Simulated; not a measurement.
# Calculated records

```xyz
4
Lattice="3.631 0.000 0.000 0.000 1.750 5.180 0.000 -1.750 5.180" Properties=species:S:1:pos:R:3 pbc="T T T" subject="YAlBMo, from a guessed structure to a relaxed one" method="DFT, PBE, plane-wave PAW, files of the set soft_1, scalar-relativistic, no spin, cell and ions relaxed at zero pressure; PAW set soft_1 (and 1 further level or step)" program="unnamed code" settings_of_one_run="cutoff 420 eV, 8×8×8 k-mesh, Fermi-Dirac occupations, smearing width 0.05 eV, PAW set soft 1" cost="2 runs, 40 s in all on 4 threads of Arm Neoverse V2, shared host (the runs of this entry)" notes="Bands cross the Fermi level, so it is a metal or semimetal at this level. The electron count is odd, which forces that without spin polarisation or a larger cell. The runs have no spin, and magnetism wasn’t tested." space_group_relaxed="Amm2" conventional_cell="a = 3.631, b = 3.500, c = 10.360 Å; α = 90.0°, β = 90.0°, γ = 90.0°" volume_per_atom="16.45 Å³ (guess 15.51)"
Mo    1.816    0.000    9.054
Y     0.000    0.000    1.562
Al    0.000    0.000    4.412
B     1.816    0.000    5.585
```

[Logs are printed without paths, hosts, clocks, repeated set-up lines and the standing remarks that a program may print on its own settings, such as how far it seeks lower states.]

[Hosts, paths, dates, database ids (printed as entryN), source tags and the programs' standing remarks are cut or masked in the printed files.]
